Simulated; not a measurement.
# WSi2N4 bilayer (AB) in a perpendicular field

Aim: how the WSi2N4 bilayer (AB) screens a field along its normal, and what the field does to its bands. A positive field points along +c.

Calculated with an electronic-structure code; plane-wave DFT, PBE-D4, built-in PAW, in the first sound run; inputs show where later runs differ.

## (1) The starting structure

The cell holds 14 atoms: 8 N, 4 Si and 2 W. Its edges and angles: a = 2.920 Å, b = 2.920 Å, c = 65.802 Å, α = 90.0°, β = 90.0°, γ = 120.0°. Regions: layer 1: WSi2N4, 7 atoms (4 N, 2 Si and 1 W); layer 2: WSi2N4, 7 atoms (4 N, 2 Si and 1 W). Vacuum lies along c.

Coordinates:

```xyz
14
Lattice="2.9200 0.0000 0.0000 -1.4600 2.5288 0.0000 0.0000 0.0000 65.8020" Properties=species:S:1:pos:R:3
N     0.0000    0.0000   24.2000
Si    0.0000    1.6859   24.6694
N     0.0000    1.6859   26.4194
W     0.0000    0.0000   27.7505
N     0.0000    1.6859   29.0816
Si    0.0000    1.6859   30.8316
N     0.0000    0.0000   31.3010
N     0.0000    1.6859   34.5010
Si    1.4600    0.8429   34.9705
N     1.4600    0.8429   36.7205
W     0.0000    1.6859   38.0515
N     1.4600    0.8429   39.3826
Si    1.4600    0.8429   41.1326
N     0.0000    1.6859   41.6020
```

## (2) Relaxation

The starting cell is a guess, so the in-plane lattice and the atoms are relaxed first, with the slab cut off from its images along the normal.

input.yaml reads:

```yaml
crystal:
  lattice:
    - [2.92, 0.0, 0.0]
    - [-1.46, 2.5287941791, 0.0]
    - [0.0, 0.0, 65.8020441666]
  atoms:
    - { symbol: "N", position: [0.0, 0.0, 0.3677697297] }
    - { symbol: Si, position: [0.3333333333, 0.6666666667, 0.3749037373] }
    - { symbol: "N", position: [0.3333333333, 0.6666666667, 0.4014986558] }
    - { symbol: W, position: [0.0, 0.0, 0.4217271879] }
    - { symbol: "N", position: [0.3333333333, 0.6666666667, 0.4419557199] }
    - { symbol: Si, position: [0.3333333333, 0.6666666667, 0.4685506384] }
    - { symbol: "N", position: [0.0, 0.0, 0.475684646] }
    - { symbol: "N", position: [0.3333333333, 0.6666666667, 0.524315354] }
    - { symbol: Si, position: [0.6666666667, 0.3333333333, 0.5314493616] }
    - { symbol: "N", position: [0.6666666667, 0.3333333333, 0.5580442801] }
    - { symbol: W, position: [0.3333333333, 0.6666666667, 0.5782728121] }
    - { symbol: "N", position: [0.6666666667, 0.3333333333, 0.5985013442] }
    - { symbol: Si, position: [0.6666666667, 0.3333333333, 0.6250962627] }
    - { symbol: "N", position: [0.3333333333, 0.6666666667, 0.6322302703] }
  periodic: [true, true, false]
kpoints:
  mp_grid: { grid: [12, 12, 1] }
hamiltonian:
  xc: pbe
  dispersion: d4
scf:
  occupations: { method: fermi_dirac, width: 0.05 }
  convergence: { dr2_threshold: 1.0e-09 }
relax:
  f_tol: 0.004
  max_steps: 90
  cell: {}
output:
  write_potential: true
  write_density: true
  volumetric_format: npy
```

Started as:

```
$ dft run input.yaml --threads 4 --pin off --max-ram 6144MiB --backend cpu --events-out ev --progress --plain --runs-dir out
```

Numbers of over 12 decimals in the logs are rounded to 6 here.

The log of the run:

```text
Warning: relax.cell: scf.convergence.dr2_threshold = 1e-9 eV is looser than the 1.86449881427e-10 eV advised for a relaxation that steers and ends on the stress (1e-10 eV for each atom of the cell: 14, times the square of relax.cell.stress_2d_tol = 0.05 N/m over 27.4 Å (the atoms' height at the walk's start and 5 Å past either face), 1.825e-2 GPa, over a crystal's default 0.05). What an SCF threshold leaves in a stress goes as its square root, and in the free energy as the threshold itself, and one threshold admits the most on a small cell: [figures from the program's tests cut] Set scf.convergence.dr2_threshold to 1.86449881427e-10 eV or tighter. [rest of the remark cut]
Engine: dft, x86_64-unknown-linux-gnu
Pseudopotentials: kind: paw
Pseudopotential: N, paw, valence charge 5, recommended cutoff 420 eV (normal), N.paw
Pseudopotential: Si, paw, valence charge 4, recommended cutoff 420 eV (normal), Si.paw
Pseudopotential: W, paw, valence charge 14, recommended cutoff 420 eV (normal), W.paw
Functional definition: PBE
  parameter kappa = 0.804
  parameter beta = 0.066725
  exchange = pbe_x(kappa = kappa, mu = beta*pi^2/3)
  correlation = pbe_c(beta = beta)
Crystal: 14 atoms, lattice volume = 485.887 Å³
Basis set: ecut = 420 eV, 9399 PW (Γ), exchange–correlation on 40×40×900 points (8 copies of the dense FFT grid, shifted against one another)
Bands: 56, of which v1, the nominal top of the filled ones, is band 42 counted from 1 (41 counted from 0)
Symmetry: 6 space group operations
Space group: P3m1 (ITA 156), of the structure as read, at distance tolerance 7.9e-5 Å
k-points: 19 of 144 (time reversal used)
Non-local potential: N, projectors of the file, l = 0: 2, l = 1: 2, l = 2: 1
Non-local potential: Si, projectors of the file, l = 0: 2, l = 1: 2, l = 2: 2
Non-local potential: W, projectors of the file, l = 0: 3, l = 1: 2, l = 2: 2, l = 3: 1
PAW form: soft (Blöchl's): semilocal exchange-correlation on the pseudo side does not see the compensation charge
PAW one-centre angular grid: N, 110 points (default); XC on 64 Gauss nodes
PAW one-centre angular grid: Si, 110 points (default); XC on 64 Gauss nodes
PAW one-centre angular grid: W, 590 points (default); XC on 64 Gauss nodes
Initial density: superposition of atomic densities (neutral atoms: chi_scale 0, normalization atom), corrected by the library's trained network
Initial wavefunctions: pseudopotential atomic-orbital guess
Functional: x = pbe(κ = 0.804, μ = 0.219515), c = pbe(β = 0.066725)
SCF iter   1: F=—  HF=-26401.477753 eV  |F-HF|=—  |Δ(HF+E_count)|=         —  Δρ=3.19e-3  dr2=2.35e-2  ethr=1.77e-3  ⟨swp⟩=13.6  Hψ=8464  notcnv=0  defer=37
preconditioner: auto → Resta (q_TF=auto, 2.036 Å⁻¹)  ε∞=2.4  [insulator: Δε(μ)=2.495 eV  Ē_g=11.942 eV  σ=0.050 eV  W_gap=1.00  n_scr=42 (ndim 8)  ℏωp=13.9 eV  f_vac=0.684  D(μ)=0.00/eV (n_scr^D=0)  ε∞_Penn≈2.4  vacuum switching on, ρ_ref=1.0e-2 e/Å³]
SCF iter   2: F=—  HF=-26401.485089 eV  |F-HF|=—  |Δ(HF+E_count)|=   7.34e-3  Δρ=1.71e-3  dr2=9.87e-3  ethr=2.79e-5  ⟨swp⟩=3.9  Hψ=3032  notcnv=0  defer=149
SCF iter   3: F=—  HF=-26401.488662 eV  |F-HF|=—  |Δ(HF+E_count)|=   3.57e-3  Δρ=1.05e-3  dr2=1.38e-2  ethr=1.18e-5  ⟨swp⟩=3.2  Hψ=2081  notcnv=0  defer=149
SCF iter   4: F=—  HF=-26401.488348 eV  |F-HF|=—  |Δ(HF+E_count)|=   3.14e-4  Δρ=2.30e-4  dr2=6.04e-4  ethr=1.18e-5  ⟨swp⟩=2.3  Hψ=1380  notcnv=0  defer=149
SCF iter   5: F=—  HF=-26401.488426 eV  |F-HF|=—  |Δ(HF+E_count)|=   7.77e-5  Δρ=1.08e-4  dr2=5.36e-5  ethr=7.19e-7  ⟨swp⟩=3.5  Hψ=2195  notcnv=0  defer=149
SCF iter   6: F=—  HF=-26401.488520 eV  |F-HF|=—  |Δ(HF+E_count)|=   9.44e-5  Δρ=5.60e-5  dr2=1.72e-5  ethr=6.38e-8  ⟨swp⟩=3.3  Hψ=2069  notcnv=0  defer=149
SCF iter   7: F=—  HF=-26401.488510 eV  |F-HF|=—  |Δ(HF+E_count)|=   9.61e-6  Δρ=2.04e-5  dr2=4.77e-6  ethr=2.05e-8  ⟨swp⟩=3.4  Hψ=2091  notcnv=0  defer=149
SCF iter   8: F=—  HF=-26401.488606 eV  |F-HF|=—  |Δ(HF+E_count)|=   9.53e-5  Δρ=1.03e-5  dr2=1.13e-6  ethr=5.68e-9  ⟨swp⟩=3.1  Hψ=1755  notcnv=0  defer=154
SCF iter   9: F=—  HF=-26401.488606 eV  |F-HF|=—  |Δ(HF+E_count)|=   2.46e-8  Δρ=5.41e-6  dr2=1.86e-7  ethr=1.34e-9  ⟨swp⟩=3.2  Hψ=1850  notcnv=0  defer=154
SCF iter  10: F=—  HF=-26401.488606 eV  |F-HF|=—  |Δ(HF+E_count)|=   1.15e-7  Δρ=2.11e-6  dr2=1.61e-8  ethr=2.21e-10  ⟨swp⟩=3.1  Hψ=1938  notcnv=0  defer=154
SCF iter  11: F=—  HF=-26401.488606 eV  |F-HF|=—  |Δ(HF+E_count)|=   4.11e-8  Δρ=6.58e-7  dr2=1.76e-9  ethr=1.92e-11  ⟨swp⟩=3.5  Hψ=2371  notcnv=0  defer=154
SCF iter  12: F=-26401.488606 eV  HF=-26401.488606 eV  |F-HF|=6.91e-11  |Δ(HF+E_count)|=  3.67e-10  Δρ=2.40e-7  dr2=2.47e-10  ethr=1.19e-12  ⟨swp⟩=13.4  Hψ=9402  notcnv=0
SCF 1 converged in 12 iterations: F = -26401.488606 eV  dr2 = 2.47e-10
  greatest PAW one-centre occupation: 1.000 electrons in one spin orbital (limit 2), on the W atom at site 10 (counted from 0), in its partial waves of l = 0
relax step   1: F+E_penalty+E_count = -26401.48860586 eV  Δ(F+E_penalty+E_count) = +0.000e0 eV  max|allowed force component| = 1.867e0 eV/Å  Δτ_max = 0.0000 Å  P = -18.450 N/m  Ω = 485.887 Å³  fix = [c, alpha, beta]  reactions: c -0.000 N/m  (12 SCF iters, accepted)
Crystal: 14 atoms, lattice volume = 478.376 Å³
Basis set: ecut = 420 eV, 9315 PW (Γ), exchange–correlation on 40×40×900 points (8 copies of the dense FFT grid, shifted against one another)
Initial density: handed on by an earlier stage of this run
Initial wavefunctions: those handed on with the density
iter 1 solved again at ethr=1.03e-3 eV; its pass at ethr=3.10e-3 eV (dr2=8.68e-1 eV) is discarded
SCF iter   1: F=—  HF=-26402.078348 eV  |F-HF|=—  |Δ(HF+E_count)|=         —  Δρ=1.52e-2  dr2=8.72e-1  ethr=1.03e-3  ⟨swp⟩=4.4  Hψ=7821  notcnv=0  defer=11
preconditioner: auto → Resta (q_TF=auto, 2.042 Å⁻¹)  ε∞=2.3  [insulator: Δε(μ)=1.884 eV  Ē_g=12.446 eV  σ=0.050 eV  W_gap=1.00  n_scr=42 (ndim 8)  ℏωp=14.0 eV  f_vac=0.693  D(μ)=0.00/eV (n_scr^D=0)  ε∞_Penn≈2.3  vacuum switching on, ρ_ref=1.1e-2 e/Å³]
SCF iter   2: F=—  HF=-26401.879862 eV  |F-HF|=—  |Δ(HF+E_count)|=   1.98e-1  Δρ=6.84e-3  dr2=1.34e-1  ethr=1.03e-3  ⟨swp⟩=4.9  Hψ=2622  notcnv=0  defer=28
SCF iter   3: F=—  HF=-26401.861057 eV  |F-HF|=—  |Δ(HF+E_count)|=   1.88e-2  Δρ=2.53e-3  dr2=1.80e-2  ethr=1.59e-4  ⟨swp⟩=4.3  Hψ=2671  notcnv=0  defer=129
SCF iter   4: F=—  HF=-26401.861218 eV  |F-HF|=—  |Δ(HF+E_count)|=   1.62e-4  Δρ=7.07e-4  dr2=2.28e-3  ethr=2.14e-5  ⟨swp⟩=3.4  Hψ=2242  notcnv=0  defer=137
[...]
relax step   7: F+E_penalty+E_count = -26401.94269898 eV  Δ(F+E_penalty+E_count) = +1.526e-5 eV  max|allowed force component| = 6.394e-4 eV/Å  Δτ_max = 0.0008 Å  P = -0.001 N/m  Ω = 475.789 Å³  energy of the carried Pulay correction = +9.388e-3 eV  fix = [c, alpha, beta]  reactions: c -0.000 N/m  (7 SCF iters, accepted)
[...]
relax step   8: F+E_penalty+E_count = -26401.93453200 eV  Δ(F+E_penalty+E_count) = +8.167e-3 eV  max|allowed force component| = 8.209e-4 eV/Å  Δτ_max = 0.0000 Å  P = -0.232 N/m  Ω = 475.789 Å³  fix = [c, alpha, beta]  reactions: c -0.000 N/m  stress off target by 2.32e-1 N/m on what of the cell is left free  SCF on the basis re-selected at this cell (its energy is not comparable with the rows above)  (6 SCF iters)
[...]
relax step   9: F+E_penalty+E_count = -26401.93468203 eV  Δ(F+E_penalty+E_count) = -1.500e-4 eV  max|allowed force component| = 1.551e-4 eV/Å  Δτ_max = 0.0005 Å  P = -0.005 N/m  Ω = 475.646 Å³  energy of the carried Pulay correction = +1.340e-4 eV  fix = [c, alpha, beta]  reactions: c -0.000 N/m  (7 SCF iters, accepted)
iter 1 solved again at ethr=2.50e-7 eV; its pass at ethr=3.10e-3 eV (dr2=2.10e-4 eV) is discarded
SCF iter   1: F=—  HF=-26401.934686 eV  |F-HF|=—  |Δ(HF+E_count)|=         —  Δρ=3.69e-6  dr2=4.06e-8  ethr=2.50e-7  ⟨swp⟩=7.2  Hψ=14659  notcnv=0
eigensolver tolerance schedule: the retry pair's looser diagonalisation over-reported the residual by 5173.53 of it (diagonalisation noise at 0.72 of the residual, at the tolerance the schedule requests for it); recorded, not acted on — ethr = c·dr2/N_el stays at c = 1.0e-1
preconditioner: auto → Resta (q_TF=auto, 2.044 Å⁻¹)  ε∞=2.3  [insulator: Δε(μ)=2.227 eV  Ē_g=12.355 eV  σ=0.050 eV  W_gap=1.00  n_scr=42 (ndim 8)  ℏωp=14.0 eV  f_vac=0.691  D(μ)=0.00/eV (n_scr^D=0)  ε∞_Penn≈2.3  vacuum switching on, ρ_ref=1.1e-2 e/Å³]
SCF iter   2: F=—  HF=-26401.934581 eV  |F-HF|=—  |Δ(HF+E_count)|=   1.05e-4  Δρ=2.12e-6  dr2=2.72e-8  ethr=4.83e-11  ⟨swp⟩=7.5  Hψ=5109  notcnv=0
SCF iter   3: F=—  HF=-26401.934581 eV  |F-HF|=—  |Δ(HF+E_count)|=   4.42e-9  Δρ=1.35e-6  dr2=6.66e-9  ethr=3.24e-11  ⟨swp⟩=2.3  Hψ=1329  notcnv=0
SCF iter   4: F=—  HF=-26401.934581 eV  |F-HF|=—  |Δ(HF+E_count)|=  7.28e-12  Δρ=8.97e-7  dr2=2.66e-9  ethr=7.92e-12  ⟨swp⟩=2.7  Hψ=1828  notcnv=0
SCF iter   5: F=-26401.934581 eV  HF=-26401.934581 eV  |F-HF|=2.62e-10  |Δ(HF+E_count)|=  8.80e-10  Δρ=4.29e-7  dr2=6.22e-10  ethr=1.19e-12  ⟨swp⟩=21.5  Hψ=11900  notcnv=0
SCF 10 converged in 5 iterations: F = -26401.934581 eV  dr2 = 6.22e-10
relax step  10: F+E_penalty+E_count = -26401.93458093 eV  Δ(F+E_penalty+E_count) = +1.011e-4 eV  max|allowed force component| = 1.526e-4 eV/Å  Δτ_max = 0.0000 Å  P = -0.007 N/m  Ω = 475.646 Å³  fix = [c, alpha, beta]  reactions: c -0.000 N/m  stress off target by 7.23e-3 N/m on what of the cell is left free  SCF on the basis re-selected at this cell (its energy is not comparable with the rows above)  (5 SCF iters)
basis re-selected at this cell: Δ(F+E_penalty+E_count) = +1.011e-4 eV, ΔP = -0.002 N/m vs the last step (what re-selecting the basis moved, of the pressure what is left beyond the Pulay correction that the steps carried, after the strain that the cell walked since its last selection, with what the two solves' SCF thresholds leave and, on support functions, any second-order correction that the steps lacked; it is no m [...]
WARN: The output density's exchange-correlation potential varies sharply where the density is thin. Do not read a vacuum level from v_tot or v_xc, or from such a field of the output density. On a cell that repeats whose density bears no net charge and no dipole along the vacuum's axis use v_es (v_loc + v_h of the components); under efield.dipole_correction with no amplitude use v_es + v_field, which holds any externa [...]
SCF converged after 5 iterations
Free energy (F): -26401.934581 eV
Harris-Foulkes:  -26401.934581 eV  (|F-HF|=2.62e-10)
Internal energy: -26401.934581 eV  (E = F + TS)
E sigma→0 (E₀):  -26401.934581 eV
Fermi energy:    -4.136707 eV
--- Per-component energies (eV) ---
  E_band       = -1724.643045
  E_kinetic    = 2154.488778
  E_local      = -899178.912190  (includes V_loc(G=0)·N_el)
  E_nonlocal   = 459.597056
  E_hartree    = 448274.041086
  E_xc         = -1247.670079
  E_vxc        = -1292.295948  (∫ρ·V_xc dr)
  E_paw        = -20196.721042  (= ΣΔE_a)
  E_vpaw       = -415.596710  (= ΣTr[D̂ρ^β])
  E_aug_tail   = 0.000702  (compensation charges beyond the density's cutoff)
  E_ewald      = 443337.718307
  E_disp       = -4.477199  (pairwise vdW)
  E_smearing   = -0.000000  (= −TS)
  E_closure    = 0.000000  (closes the sum)
  Σ components = -26401.934581   (vs F -26401.934581, Δ=0.00e0)
--- Forces (eV/Å), atoms counted from 1 ---
  atom   1  N      0.00000000    -0.00000000    -0.00012754
  atom   2  Si     0.00000000     0.00000000     0.00014544
  atom   3  N      0.00000000    -0.00000000    -0.00014584
  atom   4  W      0.00000000    -0.00000000     0.00000595
  atom   5  N      0.00000000    -0.00000000    -0.00007132
  atom   6  Si     0.00000000     0.00000000     0.00003717
  atom   7  N      0.00000000    -0.00000000    -0.00010082
  atom   8  N      0.00000000    -0.00000000     0.00009763
  atom   9  Si     0.00000000     0.00000000    -0.00003002
  atom  10  N     -0.00000000    -0.00000000     0.00008241
  atom  11  W     -0.00000000    -0.00000000    -0.00002915
  atom  12  N      0.00000000    -0.00000000     0.00015261
  atom  13  Si     0.00000000     0.00000000    -0.00014187
  atom  14  N      0.00000000    -0.00000000     0.00012480
  max |Σ_I F_I| component: 5.59e-7 eV/Å
--- 2D stress c σ (N/m, compression-positive) ---
       -0.007234       0.000000      -0.000000
        0.000000      -0.007234      -0.000000
       -0.000000      -0.000000      -0.000000
  P = ½ c Tr σ = -0.0072 N/m
--- Band table (eV; the first three rows and the last of 19) ---
  k-point 0: bands = [... 38 lower, -7.7514, -7.5478, -5.4037, -5.2307, -2.2852, -2.2852, -2.1369, -2.1369, ... 10 higher]
  k-point 1: bands = [... 38 lower, -7.7132, -7.4574, -5.4887, -5.3321, -2.4960, -2.3366, -2.2863, -2.1379, ... 10 higher]
  k-point 2: bands = [... 38 lower, -7.7833, -7.5262, -5.8951, -5.7466, -2.5859, -2.4117, -2.2574, -2.1088, ... 10 higher]
  k-point 18: bands = [... 38 lower, -7.0402, -6.8935, -5.7200, -5.5724, -2.9484, -2.7989, -1.9338, -1.8061, ... 10 higher]
  ° read free of the cell's end (the report's vacuum.weakly_bound_levels)
--- Relaxed structure (8 steps of the walk, 8 accepted, 2 SCFs on fresh bases) ---
  F+E_penalty+E_count = -26401.93458093 eV   max|allowed force component| = 1.526e-4 eV/Å   (the final SCF, on the basis selected at the relaxed cell)
  cell:  # Å, volume = 475.6458 Å³
    - [2.889062, 0.0, 0]
    - [-1.444531, 2.502001, 0]
    - [0, 0, 65.8020441666]
  atoms:
    - { symbol: N, position: [5.020554503477139e-17, -7.552537548908391e-19, 0.370508] }
    - { symbol: Si, position: [0.333333, 0.666667, 0.378438] }
    - { symbol: N, position: [0.333333, 0.666667, 0.405039] }
    - { symbol: W, position: [4.9490183218435504e-17, -7.552537548908488e-19, 0.424218] }
    - { symbol: N, position: [0.333333, 0.666667, 0.443396] }
    - { symbol: Si, position: [0.333333, 0.666667, 0.469992] }
    - { symbol: N, position: [4.8550658037652316e-17, -7.552537548908481e-19, 0.477850] }
    - { symbol: N, position: [0.333333, 0.666667, 0.522136] }
    - { symbol: Si, position: [0.666667, 0.333333, 0.530013] }
    - { symbol: N, position: [0.666667, 0.333333, 0.556607] }
    - { symbol: W, position: [0.333333, 0.666667, 0.575783] }
    - { symbol: N, position: [0.666667, 0.333333, 0.594962] }
    - { symbol: Si, position: [0.666667, 0.333333, 0.621564] }
    - { symbol: N, position: [0.333333, 0.666667, 0.629493] }
```

Run time: 89 s. Hardware: 4 threads of Intel Xeon 6975P-C (Granite Rapids), shared host; peak memory 1.3 GiB; 5.7 min of CPU time.

The steps of the relaxation:

| step | energy less that of the first step (eV) | largest force component (eV/Å) | volume (Å³) |
| --- | --- | --- | --- |
| 1 | 0.0000 | 1.8673 | 485.89 |
| 2 | -0.3728 | 0.8285 | 478.38 |
| 3 | -0.4526 | 0.0758 | 475.01 |
| 4 | -0.4539 | 0.0439 | 475.73 |
| 5 | -0.4541 | 0.0271 | 475.71 |
| 6 | -0.4541 | 0.0125 | 475.76 |
| 7 | -0.4541 | 0.0006 | 475.79 |
| 8* | -0.4459 | 0.0008 | 475.79 |
| 9 | -0.4461 | 0.0002 | 475.65 |
| 10* | -0.4460 | 0.0002 | 475.65 |

Relaxation steps marked * repeat the geometry before them on a plane-wave basis chosen anew for their cell, so energy and pressure can jump there.

The run keeps the 6 symmetry operations that it works with, so distortions that break them were not tested.

| cell as run | before | after | change |
| --- | --- | --- | --- |
| a (Å) | 2.920 | 2.889 | -1.1 % |
| b (Å) | 2.920 | 2.889 | -1.1 % |

The atoms that moved most (Å, along periodic axes as changes of fractional coordinates times the final cell, across vacuum about the mean position):

| atom | dx | dy | dz | length |
| --- | --- | --- | --- | --- |
| N3 | 0.000 | 0.000 | 0.233 | 0.233 |
| N12 | 0.000 | 0.000 | -0.233 | 0.233 |
| Si2 | 0.000 | 0.000 | 0.233 | 0.233 |
| Si13 | 0.000 | 0.000 | -0.232 | 0.232 |
| N1 | 0.000 | 0.000 | 0.180 | 0.180 |
| N14 | 0.000 | 0.000 | -0.180 | 0.180 |
| W4 | 0.000 | 0.000 | 0.164 | 0.164 |
| W11 | 0.000 | 0.000 | -0.164 | 0.164 |

Final coordinates:

```cif
data_structure
_symmetry_space_group_name_H-M 'P 1'
_symmetry_Int_Tables_number 1
_cell_length_a 2.8891
_cell_length_b 2.8891
_cell_length_c 65.8020
_cell_angle_alpha 90.000
_cell_angle_beta 90.000
_cell_angle_gamma 120.000
_cell_volume 475.65
loop_
_atom_site_label
_atom_site_type_symbol
_atom_site_fract_x
_atom_site_fract_y
_atom_site_fract_z
_atom_site_occupancy
N1 N 0.00000 0.00000 0.37051 1
Si2 Si 0.33333 0.66667 0.37844 1
N3 N 0.33333 0.66667 0.40504 1
W4 W 0.00000 0.00000 0.42422 1
N5 N 0.33333 0.66667 0.44340 1
Si6 Si 0.33333 0.66667 0.46999 1
N7 N 0.00000 0.00000 0.47785 1
N8 N 0.33333 0.66667 0.52214 1
Si9 Si 0.66667 0.33333 0.53001 1
N10 N 0.66667 0.33333 0.55661 1
W11 W 0.33333 0.66667 0.57578 1
N12 N 0.66667 0.33333 0.59496 1
Si13 Si 0.66667 0.33333 0.62156 1
N14 N 0.33333 0.66667 0.62949 1
```

Numbers from this step:

- gap on the k-mesh: 2.227 eV

The lattice constant a goes from 2.920 to 2.889 Å.

(Part 1 of 4 ends here.)

[Logs are printed without paths, hosts, clocks, repeated set-up lines and the standing remarks that a program may print on its own settings, such as how far it seeks lower states.]

[Hosts, paths, dates, database ids (printed as entryN), source tags and the programs' standing remarks are cut or masked in the printed files.]

[Maps of the electrostatic potential energy from the program leave out the sawtooth potential of an applied field or a dipole correction, so their vacuum need not be flat; planar profiles and work functions include it.]
